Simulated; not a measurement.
**k-point convergence of GW for Si2MoN4 (MoSi2N4-type monolayer)**

How dense a mesh does GW need for Si2MoN4 (MoSi2N4-type monolayer), and how does the time grow?

Method: G0W0 on PBEsol, plane waves, PAW.

## 1. Set-up

The cell holds 7 atoms: 1 Mo, 4 N and 2 Si. Its edges and angles: a = 2.890 Å, b = 2.890 Å, c = 37.100 Å, α = 90.0°, β = 90.0°, γ = 120.0°. Vacuum lies along c.

As a file:

```xyz
7
Lattice="2.8899 0.0000 0.0000 -1.4449 2.5027 0.0000 0.0000 0.0000 37.1000" Properties=species:S:1:pos:R:3
Mo    0.0000    0.0000   18.5500
N     0.0000    1.6685   19.7854
N     0.0000    1.6685   17.3146
Si    0.0000    1.6685   21.5255
Si    0.0000    1.6685   15.5745
N     1.4449    0.8342   22.0341
N     1.4449    0.8342   15.0659
```

The structure was relaxed with PBEsol. The runs that relaxed it are not among those shown. The default PAW set here is soft_2. Its files were made with PBE. The Coulomb interaction is cut off across the vacuum.

## 2. The 3×3×1 mesh

G0W0 replaces the xc potential by the self-energy, built once from these orbitals. Only a window of levels is corrected, while the sums run over the empty bands that the input names.

input.yaml

```yaml
crystal:
  lattice:
    - [2.8898995582, 0.0, 0.0]
    - [-1.4449497791, 2.5027264318, 0.0]
    - [0.0, 0.0, 37.1]
  atoms:
    - { symbol: Mo, position: [0.0, 0.0, 0.5] }
    - { symbol: "N", position: [0.3333333333, 0.6666666667, 0.5332982287] }
    - { symbol: "N", position: [0.3333333333, 0.6666666667, 0.4667017713] }
    - { symbol: Si, position: [0.3333333333, 0.6666666667, 0.5802011075] }
    - { symbol: Si, position: [0.3333333333, 0.6666666667, 0.4197988925] }
    - { symbol: "N", position: [0.6666666667, 0.3333333333, 0.5939103712] }
    - { symbol: "N", position: [0.6666666667, 0.3333333333, 0.4060896288] }
  periodic: [true, true, false]
kpoints:
  mp_grid: { grid: [3, 3, 1] }
hamiltonian:
  xc: pbesol
scf:
  occupations: { method: fixed }
gw:
  n_empty_bands: 326
  ecut_chi: 66.0
  qp_bands: [v2, c2]
  qp_kpoints: band_edges
  screening: { model: contour_deformation }
```

The run is started by

```sh
$ dft run input.yaml --threads 3 --pin off --max-ram 92160MiB --backend cuda --events-out ev --progress --plain --runs-dir out --devices 1 --max-vram 13GiB
```

Numbers of over 12 decimals in the logs are rounded to 6 here.

Log:

```text
GPUs: using 1 of 1 available (devices: 1).
Engine: dft, x86_64-unknown-linux-gnu
Pseudopotentials: kind: paw
Pseudopotential: Mo, paw, valence charge 14, recommended cutoff 420 eV (normal), Mo.paw
Pseudopotential: N, paw, valence charge 5, recommended cutoff 420 eV (normal), N.paw
Pseudopotential: Si, paw, valence charge 4, recommended cutoff 420 eV (normal), Si.paw
Functional definition: PBEsol
  exchange = pbesol_x
  correlation = pbesol_c
device memory: the entry about to start is reckoned to put 2.5 GiB on a device that reports 43.4 GiB free (of which the cap on the GPU budget leaves the run 13.0 GiB)
GPU FFT provider: cuFFT
GPU libraries: cuBLAS 13.8.2, cuFFT 12.4.0, cuSOLVER 12.3.4
Crystal: 7 atoms, lattice volume = 268.330 Å³
Basis set: ecut = 420 eV, 5259 PW (Γ)
Bands: 28, of which v1, the nominal top of the filled ones, is band 21 counted from 1 (20 counted from 0)
Symmetry: 12 space group operations
Space group: P-6m2 (ITA 187), of the structure as read, at distance tolerance 6.4e-5 Å
k-points: 3 of 9 (time reversal used)
Non-local potential: Mo, projectors of the file, l = 0: 3, l = 1: 2, l = 2: 2, l = 3: 1
Non-local potential: N, projectors of the file, l = 0: 2, l = 1: 2, l = 2: 1
Non-local potential: Si, projectors of the file, l = 0: 2, l = 1: 2, l = 2: 2
PAW form: soft (Blöchl's): semilocal exchange-correlation on the pseudo side does not see the compensation charge
PAW frozen core: Mo, regenerated for the run's functional, and the local potential with it (the file was generated under x = pbe(κ = 0.804, μ = 0.219515), c = pbe(β = 0.066725))
PAW frozen core: N, regenerated for the run's functional, and the local potential with it (the file was generated under x = pbe(κ = 0.804, μ = 0.219515), c = pbe(β = 0.066725))
PAW frozen core: Si, regenerated for the run's functional, and the local potential with it (the file was generated under x = pbe(κ = 0.804, μ = 0.219515), c = pbe(β = 0.066725))
PAW one-centre angular grid: Mo, 590 points (default); XC on 64 Gauss nodes
PAW one-centre angular grid: N, 110 points (default); XC on 64 Gauss nodes
PAW one-centre angular grid: Si, 110 points (default); XC on 64 Gauss nodes
Initial density: superposition of atomic densities (neutral atoms: chi_scale 0, normalization atom), corrected by the library's trained network
Initial wavefunctions: pseudopotential atomic-orbital guess
GPU buffer pool allocated for 100000 grid points (all kernels)
GPU transforms: local potential and band sums: pruned to the plane-wave sphere, on 20×20×250
Functional: x = pbesol(κ = 0.804, μ = 0.123457), c = pbesol(β = 0.046)
SCF iter   1: F=—  HF=-7661.600591 eV  |F-HF|=—  |Δ(HF+E_count)|=         —  Δρ=7.59e-3  dr2=1.41e-1  ethr=1.77e-3  ⟨swp⟩=7.0  Hψ=539  notcnv=0  defer=15
preconditioner: auto → Resta (q_TF=auto, 2.003 Å⁻¹)  ε∞=2.3  [insulator: Δε(μ)=1.755 eV  Ē_g=11.739 eV  n_scr=22 (ndim 8)  ℏωp=13.2 eV  f_vac=0.722  ε∞_Penn≈2.3  vacuum switching on, ρ_ref=1.0e-2 e/Å³]
SCF iter   2: F=—  HF=-7661.576609 eV  |F-HF|=—  |Δ(HF+E_count)|=   2.40e-2  Δρ=3.58e-3  dr2=3.28e-2  ethr=3.36e-4  ⟨swp⟩=3.7  Hψ=222  notcnv=0  defer=15
SCF iter   3: F=—  HF=-7661.572788 eV  |F-HF|=—  |Δ(HF+E_count)|=   3.82e-3  Δρ=1.80e-3  dr2=7.16e-3  ethr=7.81e-5  ⟨swp⟩=3.3  Hψ=165  notcnv=0  defer=15
SCF iter   4: F=—  HF=-7661.572892 eV  |F-HF|=—  |Δ(HF+E_count)|=   1.04e-4  Δρ=7.74e-4  dr2=1.13e-3  ethr=1.71e-5  ⟨swp⟩=4.0  Hψ=149  notcnv=0  defer=15
SCF iter   5: F=—  HF=-7661.573347 eV  |F-HF|=—  |Δ(HF+E_count)|=   4.55e-4  Δρ=2.55e-4  dr2=1.83e-4  ethr=2.70e-6  ⟨swp⟩=4.0  Hψ=188  notcnv=0  defer=15
SCF iter   6: F=—  HF=-7661.573364 eV  |F-HF|=—  |Δ(HF+E_count)|=   1.72e-5  Δρ=6.12e-5  dr2=1.27e-5  ethr=4.35e-7  ⟨swp⟩=3.0  Hψ=170  notcnv=0  defer=15
SCF iter   7: F=—  HF=-7661.573372 eV  |F-HF|=—  |Δ(HF+E_count)|=   8.06e-6  Δρ=1.86e-5  dr2=9.25e-7  ethr=3.02e-8  ⟨swp⟩=3.3  Hψ=175  notcnv=0  defer=15
SCF iter   8: F=-7661.573374 eV  HF=-7661.573374 eV  |F-HF|=2.58e-8  |Δ(HF+E_count)|=   1.30e-6  Δρ=3.56e-6  dr2=2.65e-8  ethr=2.38e-10  ⟨swp⟩=19.7  Hψ=656  notcnv=0
SCF 1 converged in 8 iterations: F = -7661.573374 eV  dr2 = 2.65e-8
[...]
device memory: the entry about to start is reckoned to put 3.4 GiB on a device that reports 41.0 GiB free (of which the cap on the GPU budget leaves the run 13.0 GiB)
NSCF: frozen V_eff on 3 k-points
[...]
device memory: the entry about to start is reckoned to put 5.7 GiB on a device that reports 40.6 GiB free (of which the cap on the GPU budget leaves the run 13.0 GiB)
NSCF: frozen V_eff on 3 k-points
G₀W₀ screening: q 1/3
[... further progress lines ...]
device memory: the entry about to start is reckoned to put 0.7 GiB on a device that reports 39.1 GiB free (of which the cap on the GPU budget leaves the run 13.0 GiB)
NSCF: frozen V_eff on 1 k-points
SCF converged after 8 iterations
Free energy (F): -7661.573374 eV
Harris-Foulkes:  -7661.573374 eV  (|F-HF|=2.58e-8)
Internal energy: -7661.573374 eV  (E = F + TS)
E sigma→0 (E₀):  -7661.573374 eV
Fermi energy:    -5.510082 eV
--- Per-component energies (eV) ---
  E_band       = -819.954218
  E_kinetic    = 1065.043244
  E_local      = -149064.056195  (includes V_loc(G=0)·N_el)
  E_nonlocal   = 374.244139
  E_hartree    = 73832.875992
  E_xc         = -535.349363
  E_vxc        = -633.497203  (∫ρ·V_xc dr)
  E_paw        = -4632.426778  (= ΣΔE_a)
  E_vpaw       = -227.472923  (= ΣTr[D̂ρ^β])
  E_aug_tail   = 0.000482  (compensation charges beyond the density's cutoff)
  E_ewald      = 71297.710290
  E_core_change = 0.384816  (= ΣΔE_core)
  E_smearing   = -0.000000  (= −TS)
  E_closure    = -0.000000  (closes the sum)
  Σ components = -7661.573374   (vs F -7661.573374, Δ=0.00e0)
--- Band table (eV) ---
  k-point 0: bands = [... 17 lower, -8.1796, -8.1796, -7.8392, -5.5101, -2.6809, -2.6809, -2.4003, -2.4003, ... 3 higher]
  k-point 1: bands = [... 17 lower, -8.6545, -8.0501, -7.6774, -6.8021, -2.6469, -2.6146, -2.3823, -1.3934, ... 3 higher]
  k-point 2: bands = [... 17 lower, -8.6215, -8.0676, -7.7107, -5.8520, -3.7891, -1.3429, -0.5068, -0.4389, ... 3 higher]
  ° read free of the cell's end (the report's vacuum.weakly_bound_levels)
--- G₀W₀: contour deformation, 6 samples at zero and on the imaginary axis and 1 off it, 9 q-points, 326 empty bands' worth ---
  eigenvalues of the whole cell's RPA ε∞ on this k-mesh (on a slab, of 1 + 4πα/V) = 1.2073, 4.1280, 4.1280; static W/v taken at q = 0 is 0.374980
  bands read: the sum over 347 bands ends inside a degenerate multiplet in 1 slot, whose members it reads at an even weight; the widest, k=0: bands 347 to 348 (counted from 1) at 1/2 each
  gw.qp_kpoints: band_edges: 3 of 3 stored k-points solved, in 1 pass; an edge of the gap read off the rows below is read off those points alone
    ik  band        ε_KS         Σx   Σc(E_QP)       V_xc       Z   E_QP_lin       E_QP  E_QP is
     0    20     -7.8392   -21.1020     3.7344   -17.2306  0.7365    -7.9767    -7.9762  root
     0    21     -5.5101   -21.0962     1.5513   -19.9044  0.7371    -5.1533    -5.1505  root
     0    22     -2.6809   -15.0259    -4.2312   -20.1909  0.7310    -1.7118    -1.7470  root
     0    23     -2.6809   -15.0259    -4.2312   -20.1909  0.7310    -1.7118    -1.7470  root
     1    20     -7.6774   -21.0781     3.6434   -17.3028  0.7318    -7.8098    -7.8093  root
     1    21     -6.8021   -20.2345     1.8687   -18.5717  0.7317    -6.5974    -6.5962  root
     1    22     -2.6469   -16.0842    -4.7410   -21.8356  0.7275    -1.5908    -1.6365  root
     1    23     -2.6146   -14.3557    -4.3501   -19.5495  0.7328    -1.7415    -1.7710  root
     2    20     -7.7107   -20.9244     3.4818   -17.1857  0.7438    -7.9737    -7.9676  root
     2    21     -5.8520   -21.3657     1.7199   -20.0013  0.7365    -5.4994    -5.4965  root
     2    22     -3.7891   -16.4360    -4.1198   -21.5181  0.7283    -2.7871    -2.8268  root
     2    23     -1.3429   -16.0258    -5.2354   -22.2124  0.7083    -0.3539    -0.3916  root
```

It took 9 s on 1 × NVIDIA H100 80GB HBM3 (shared by 6 runs) with 3 threads of AMD EPYC 7R13 (Zen 3), shared host; peak memory 1.2 GiB.

Numbers from this step:

```
bands summed                                 : 347
plane waves in the screening matrix          : 283
q-points in the mesh                         : 9
G0W0 gap on the mesh                         : 2.324 eV
k of the valence top                         : 0, 0, 0
k of the conduction bottom                   : 0.3333, 0.3333, 0
starting gap on the mesh                     : 1.721 eV
Z at the valence top                         : 0.7371
Z at the conduction bottom                   : 0.7283
least direct G0W0 gap on the computed points : 2.670 eV
```

The gap on the mesh goes from 1.72 eV to 2.32 eV, a correction of +0.60 eV. Between the two edge states, bare exchange in place of the xc potential would open the gap by 6.27 eV, and correlation takes back 5.67 eV.

## 3. The 6×6×1 mesh

A second mesh at equal bands and cutoff isolates the sampling error.

Edit input.yaml of step 2 so:

```diff
@@ -15,3 +15,3 @@
 kpoints:
-  mp_grid: { grid: [3, 3, 1] }
+  mp_grid: { grid: [6, 6, 1] }
 hamiltonian:
```

Log:

```text
GPUs: using 1 of 1 available (devices: 1).
[...]
GPU FFT provider: cuFFT
GPU libraries: cuBLAS 13.8.2, cuFFT 12.4.0, cuSOLVER 12.3.4
Crystal: 7 atoms, lattice volume = 268.330 Å³
Basis set: ecut = 420 eV, 5259 PW (Γ)
Bands: 28, of which v1, the nominal top of the filled ones, is band 21 counted from 1 (20 counted from 0)
[... 1 set-up line as in the run before ...]
[...]
k-points: 7 of 36 (time reversal used)
[...]
GPU buffer pool allocated for 100000 grid points (all kernels)
[...]
SCF iter   1: F=—  HF=-7661.916976 eV  |F-HF|=—  |Δ(HF+E_count)|=         —  Δρ=6.81e-3  dr2=1.10e-1  ethr=1.77e-3  ⟨swp⟩=7.4  Hψ=1270  notcnv=0  defer=35
[...]
SCF iter   8: F=-7661.894038 eV  HF=-7661.894038 eV  |F-HF|=1.67e-8  |Δ(HF+E_count)|=   7.53e-7  Δρ=2.44e-6  dr2=1.60e-8  ethr=2.38e-10  ⟨swp⟩=23.1  Hψ=1398  notcnv=0
SCF 1 converged in 8 iterations: F = -7661.894038 eV  dr2 = 1.60e-8
[...]
1    20     -7.6126   -21.5269     3.5087   -17.7754  0.7545    -7.8564    -7.8554  root
     1    21     -6.0074   -20.8386     1.5024   -19.4856  0.7527    -5.8584    -5.8581  root
     1    22     -2.7198   -14.5583    -3.8589   -19.4838  0.7581    -1.6232    -1.6532  root
     1    23     -2.6418   -15.4005    -3.9744   -20.5064  0.7499    -1.4746    -1.5102  root
[...]
3    20     -7.3555   -21.3994     3.5741   -17.4010  0.7554    -7.7836    -7.7798  root *
     3    21     -6.4587   -20.0462     1.6365   -18.4361  0.7583    -6.4324    -6.4323  root *
     3    22     -3.0812    -8.5687    -4.2071   -13.7371  0.7945    -2.0993    -2.1199  root *
     3    23     -2.5814    -9.1843    -4.2944   -14.5204  0.7861    -1.5116    -1.5397  root *
[...]
6    20     -7.6671   -20.9750     3.2878   -17.2081  0.7545    -8.1519    -8.1463  root
     6    21     -5.7563   -20.8837     1.1157   -20.0126  0.7581    -5.5125    -5.5117  root
     6    22     -3.6591   -17.1254    -3.3289   -21.5385  0.7531    -2.5475    -2.5749  root
     6    23     -1.2558   -15.9546    -5.1280   -22.2124  0.7286    -0.0719    -0.1260  root
[key lines of the parts left out:]
SCF converged after 8 iterations
Free energy (F): -7661.894038 eV
Fermi energy:    -5.386770 eV
```

The job ended after 14 s (1 × NVIDIA H100 80GB HBM3 (shared by 6 runs) with 3 threads; peak memory 1.5 GiB).

Numbers from this step:

* bands summed: 347
* plane waves in the screening matrix: 283
* q-points in the mesh: 36
* G0W0 gap on the mesh: 2.617 eV
* k of the valence top: 0, 0, 0
* k of the conduction bottom: 0.3333, 0.3333, 0
* starting gap on the mesh: 1.728 eV
* Z at the valence top: 0.7576
* Z at the conduction bottom: 0.7531
* least direct G0W0 gap on the computed points: 2.937 eV

Against the run with 3×3×1 mesh, 326 empty bands, screening to 66 eV, the gap moves by +0.29 eV.

## 4. The 9×9×1 mesh

Edit input.yaml of step 3 so:

```diff
@@ -15,3 +15,3 @@
 kpoints:
-  mp_grid: { grid: [6, 6, 1] }
+  mp_grid: { grid: [9, 9, 1] }
 hamiltonian:
```

Log:

```text
GPUs: using 1 of 1 available (devices: 1).
[...]
GPU FFT provider: cuFFT
GPU libraries: cuBLAS 13.8.2, cuFFT 12.4.0, cuSOLVER 12.3.4
Crystal: 7 atoms, lattice volume = 268.330 Å³
Basis set: ecut = 420 eV, 5259 PW (Γ)
Bands: 28, of which v1, the nominal top of the filled ones, is band 21 counted from 1 (20 counted from 0)
[... 1 set-up line as in the run before ...]
[...]
k-points: 12 of 81 (time reversal used)
[...]
1    23     -2.6021   -15.2737    -3.9012   -20.3219  0.7516    -1.4232    -1.4551  root
[...]
11    20     -7.6672   -20.9708     3.2622   -17.2084  0.7574    -8.1725    -8.1674  root
    11    21     -5.7561   -20.7891     1.0196   -20.0124  0.7612    -5.5138    -5.5131  root
    11    22     -3.6563   -17.2375    -3.2128   -21.5391  0.7565    -2.5453    -2.5675  root
    11    23     -1.2558   -15.9517    -5.1164   -22.2125  0.7303    -0.0610    -0.1115  root
[key lines of the parts left out:]
SCF converged after 9 iterations
Free energy (F): -7661.895917 eV
Fermi energy:    -5.384460 eV
```

Elapsed: 46 s, on 1 × NVIDIA H100 80GB HBM3 (shared by 6 runs) with 3 threads; peak memory 1.7 GiB; 82 s of CPU time.

This step gave:

```yaml
bands_summed: 347
plane_waves_in_the_screening_matrix: 283
g0w0_gap_on_the_mesh: 2.634 eV
k_of_the_valence_top: 0, 0, 0
k_of_the_conduction_bottom: 0.3333, 0.3333, 0
starting_gap_on_the_mesh: 1.728 eV
least_direct_g0w0_gap_on_the_computed_points: 2.946 eV
```

Against the run with 6×6×1 mesh, 326 empty bands, screening to 66 eV, the gap moves by +0.018 eV.

## 5. The 12×12×1 mesh

Edit input.yaml of step 4 so:

```diff
@@ -15,3 +15,3 @@
 kpoints:
-  mp_grid: { grid: [9, 9, 1] }
+  mp_grid: { grid: [12, 12, 1] }
 hamiltonian:
```

Log:

```text
GPUs: using 1 of 1 available (devices: 1).
[...]
GPU FFT provider: cuFFT
GPU libraries: cuBLAS 13.8.2, cuFFT 12.4.0, cuSOLVER 12.3.4
Crystal: 7 atoms, lattice volume = 268.330 Å³
Basis set: ecut = 420 eV, 5259 PW (Γ)
Bands: 28, of which v1, the nominal top of the filled ones, is band 21 counted from 1 (20 counted from 0)
[... 1 set-up line as in the run before ...]
[...]
k-points: 19 of 144 (time reversal used)
[...]
6    23     -2.5809    -9.1964    -4.2445   -14.5141  0.7915    -1.4850    -1.5077  root *
[...]
18    20     -7.6672   -20.9698     3.2567   -17.2084  0.7583    -8.1774    -8.1720  root
    18    21     -5.7561   -20.7649     0.9968   -20.0124  0.7618    -5.5126    -5.5119  root
    18    22     -3.6562   -17.2654    -3.1861   -21.5391  0.7572    -2.5476    -2.5686  root
    18    23     -1.2559   -15.9512    -5.1155   -22.2125  0.7302    -0.0602    -0.1101  root
[key lines of the parts left out:]
SCF converged after 9 iterations
Free energy (F): -7661.895789 eV
Fermi energy:    -5.384380 eV
```

Elapsed: 2.2 min, on 1 × NVIDIA H100 80GB HBM3 (shared by 6 runs) with 3 threads; peak memory 2.1 GiB.

Numbers from this step:

* bands summed: 347
* plane waves in the screening matrix: 283
* G0W0 gap on the mesh: 2.635 eV
* k of the valence top: 0, 0, 0
* k of the conduction bottom: 0.3333, 0.3333, 0
* starting gap on the mesh: 1.728 eV
* least direct G0W0 gap on the computed points: 2.943 eV

Against the run with 9×9×1 mesh, 326 empty bands, screening to 66 eV, the gap moves by +0.001 eV.

## 6. The meshes together

Times are wall times on 1 × NVIDIA H100 80GB HBM3 (shared by 6 runs) with 3 threads of AMD EPYC 7R13 (Zen 3), shared host, good to a factor of about two.

| mesh | points | irreducible | start (eV) | G0W0 (eV) | shift (eV) | mean of 1 + 4πα/V (set by the cell height) | time |
| --- | --- | --- | --- | --- | --- | --- | --- |
| 3×3×1 | 9 | 3 | 1.721 | 2.324 | +0.603 | 3.15 | 9 s |
| 6×6×1 | 36 | 7 | 1.728 | 2.617 | +0.889 | 2.54 | 14 s |
| 9×9×1 | 81 | 12 | 1.728 | 2.634 | +0.906 | 2.50 | 46 s |
| 12×12×1 | 144 | 19 | 1.728 | 2.635 | +0.907 | 2.49 | 2.2 min |

## 7. What came out

| Property | Result |
| --- | --- |
| 3×3×1 | 2.324 eV (shift +0.603) |
| 6×6×1 | 2.617 eV (shift +0.889) |
| 9×9×1 | 2.634 eV (shift +0.906) |
| 12×12×1 | 2.635 eV (shift +0.907) |
| settings | PBEsol start, 326 empty bands, 66 eV |

**Reading.** The shift is +0.60 eV on 3×3×1 and +0.91 eV on 12×12×1; the last step moves it by +0.001 eV. The mean of 1 + 4πα/V (set by the cell height) ranges from 2.49 to 3.15 and ends at 2.49; the coarsest mesh overstates it. From 9 to 144 points the time grows 15-fold. Bands and cutoff are modest here, so the values stand off the basis limit. The mesh in the plane is coarse for a sheet; gap and any exciton binding can still move on denser ones. The many-body steps are scalar-relativistic: spin-orbit coupling is not in them.

[Paths, hosts, dates, memory and timing lines, banners, echoed tables and standing remarks are left out of the program output.]

[Logs are printed without paths, hosts, clocks, repeated set-up lines and the standing remarks that a program may print on its own settings, such as how far it seeks lower states.]

[Runs of the session that timed out or met a known fault of the program may be left out.]

[Cells called generated may have been cut or substituted from an entry of the Crystallography Open Database or the Materials Project.]

[Hosts, paths, dates, database ids (printed as entryN), source tags and the programs' standing remarks are cut or masked in the printed files.]
